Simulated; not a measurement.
Computed results, one entry a study.

### Simulated STM of W(110)-(2x1)-F, longbridge site

The cell holds 9 atoms: 8 W and 1 F. Cell: a = 5.473 Å, b = 2.737 Å, c = 25.282 Å, α = 90.0°, β = 90.0°, γ = 70.5°. Vacuum lies along c.

* method: plane-wave DFT, PBE-D3(BJ), built-in PAW; Tersoff-Hamann images (and 1 further level or step)
* program: unnamed code
* settings of one run: cutoff 600 eV, 12×24×1 k-mesh, Fermi-Dirac occupations, smearing width 0.05 eV, surface W(110)-(2x1)-F, longbridge site, biases (-0.2, -0.7, -1.5, 0.2, 0.7, 1.5) V, heights (2.5, 4) Å
* cost: 3 runs, 2.9 min in all on 4 threads of Intel Xeon 6975P-C (Granite Rapids), shared host (the runs of this entry)
* notes: This run has no spin polarisation although its electron count is odd. The program’s warnings: xc potential rough in thin density. The in-plane cell was held at the value typed in, not relaxed. Spin-orbit coupling is left out, which matters for the bands of elements this heavy.
* work function: 5.00 eV
* filled states, sample bias -0.2 V, setpoint the mean density at 2.5 Å: corrugation 0.38 Å, highest over F
* filled states, sample bias -0.2 V, setpoint the mean density at 4 Å: corrugation 0.10 Å, highest over F
* filled states, sample bias -0.7 V, setpoint the mean density at 2.5 Å: corrugation 0.28 Å, highest 1.2 Å off the nearest upper atom (W)
* filled states, sample bias -0.7 V, setpoint the mean density at 4 Å: corrugation 0.17 Å, highest 1.3 Å off the nearest upper atom (W)
* filled states, sample bias -1.5 V, setpoint the mean density at 2.5 Å: corrugation 0.29 Å, highest 1.2 Å off the nearest upper atom (W)
* filled states, sample bias -1.5 V, setpoint the mean density at 4 Å: corrugation 0.19 Å, highest 1.3 Å off the nearest upper atom (W)
* empty states, sample bias +0.2 V, setpoint the mean density at 2.5 Å: corrugation 0.38 Å, highest over F
* empty states, sample bias +0.2 V, setpoint the mean density at 4 Å: corrugation 0.11 Å, highest over F
* empty states, sample bias +0.7 V, setpoint the mean density at 2.5 Å: corrugation 0.23 Å, highest over F
* empty states, sample bias +0.7 V, setpoint the mean density at 4 Å: corrugation 0.069 Å, highest 1.6 Å off the nearest upper atom (W)
* empty states, sample bias +1.5 V, setpoint the mean density at 2.5 Å: corrugation 0.12 Å, highest over F
* empty states, sample bias +1.5 V, setpoint the mean density at 4 Å: corrugation 0.021 Å, highest over F

The bright spots lie over F or, by bias and height, over a site between the upper atoms in the filled states and over F or, by bias and height, over a site between the upper atoms in the empty states, with corrugations from 0.021 to 0.38 Å. Between 3 and 5 Å the density falls as exp(−2κz) with κ from 1.11 to 1.30 Å⁻¹, so the current drops by a factor of 9.2 to 13 per ångström.

[Hosts, paths, dates, database ids (printed as entryN), source tags and the programs' standing remarks are cut or masked in the printed files.]
